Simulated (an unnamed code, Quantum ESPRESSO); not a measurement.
**KTaO3 (cubic perovskite): bulk modulus from a few volumes**

How stiff is cubic perovskite KTaO3 under hydrostatic load? Each row scales the relaxed cell evenly and relaxes the atoms. The symmetry of the cell is held, so distortions that would lower it, which this phase may prefer, aren't tested. The phase is followed to these pressures whether or not it stays the stable one.

Calculated with Quantum ESPRESSO 7.5, PBEsol, GBRV 1.5 ultrasoft potentials, cutoff 680 eV, Fermi–Dirac smearing 0.02 eV, k-mesh 7×7×7, no spin polarisation, no spin-orbit coupling.

Reference cell, relaxed at zero pressure with PBEsol (Pm-3m): a = 3.9869 Å, b = 3.9869 Å, c = 3.9869 Å, α = 90.00°, β = 90.00°, γ = 90.00°.

```csv
atom,x,y,z
Ta,0.5000,0.5000,0.5000
K,0.0000,0.0000,0.0000
O,0.5000,0.5000,0.0000
O,0.5000,0.0000,0.5000
O,0.0000,0.5000,0.5000
```

| V (Å³/atom) | V/V0 | P (GPa) | E − E0 (meV/atom) |
| --- | --- | --- | --- |
| 11.9145 | 0.9400 | 14.557 | 34.1 |
| 12.1680 | 0.9600 | 9.164 | 14.9 |
| 12.9285 | 1.0200 | −3.883 | 2.7 |
| 13.1820 | 1.0400 | −7.349 | 11.2 |
| 13.4355 | 1.0600 | −10.455 | 24.8 |

V0 = 12.6750 Å³ an atom, where the residual pressure P0 is −0.002 GPa. **Question.** Fit the Birch–Murnaghan law and give the pressure and the energy at V = 12.4215 Å³ an atom, a row left out above.

With the Eulerian strain f = ½[(V0/V)^(2/3) − 1] and F = (P − P0)/[3f(1 + 2f)^(5/2)], the third-order law is the line F = B0 + (3/2) B0 (B′ − 4) f.

```
       f  F (GPa)
 0.02106   207.89
 0.01379   206.93
−0.00656   203.90
−0.01290   202.60
−0.01905   201.55
```

A straight line through the 5 rows: the means are −0.000732 for f and 204.57 for F, Σ(Δx)² = 0.001203 and ΣΔxΔy = 0.1898, so the slope is 0.1898/0.001203 = 157.74 and the intercept 204.57 − (157.74)(−0.000732) = 204.69.

Hence B0 = 204.7 GPa and B′ = 4 + (157.7)/(1.5 × 204.7) = 4.51. For the withheld volume f = 0.00678, F = 205.76 GPa and P = 4.33 GPa. The run itself gives 4.33 GPa, so the estimate misses by 0.00 GPa, a rounding's worth.

Integrating the same law gives E − E0 = (9/2) B0 V0 f²[1 + (B′ − 4) f] + P0(V0 − V), with 1 GPa Å³ = 6.2415 meV: 3.4 meV an atom. The run itself gives 3.8 meV, so the estimate misses by 0.4 meV; the fitted rows themselves lie up to 1.4 meV off the law.

The same fit over all rows at other levels or in other programs gives B0 = 203 GPa with PBEsol (unnamed code).

Measured cost of this study's runs, whether or not they are used above (PBEsol, KTaO3, 5 atoms, k-mesh 7×7×7), on shared hosts:

| program | run | cutoff | hardware | runs | wall time |
| --- | --- | --- | --- | --- | --- |
| unnamed code | cell relaxation | 600 eV | 4 threads of AMD EPYC 7B13 (Zen 3) | 1 | 3.8 s |
| unnamed code | relaxation of atoms and bands | 600 eV | 4 threads of AMD EPYC 7B13 (Zen 3) | 7 | 2.4 to 2.8 s each |

[Logs are printed without paths, hosts, clocks, repeated set-up lines and the standing remarks that a program may print on its own settings, such as how far it seeks lower states.]
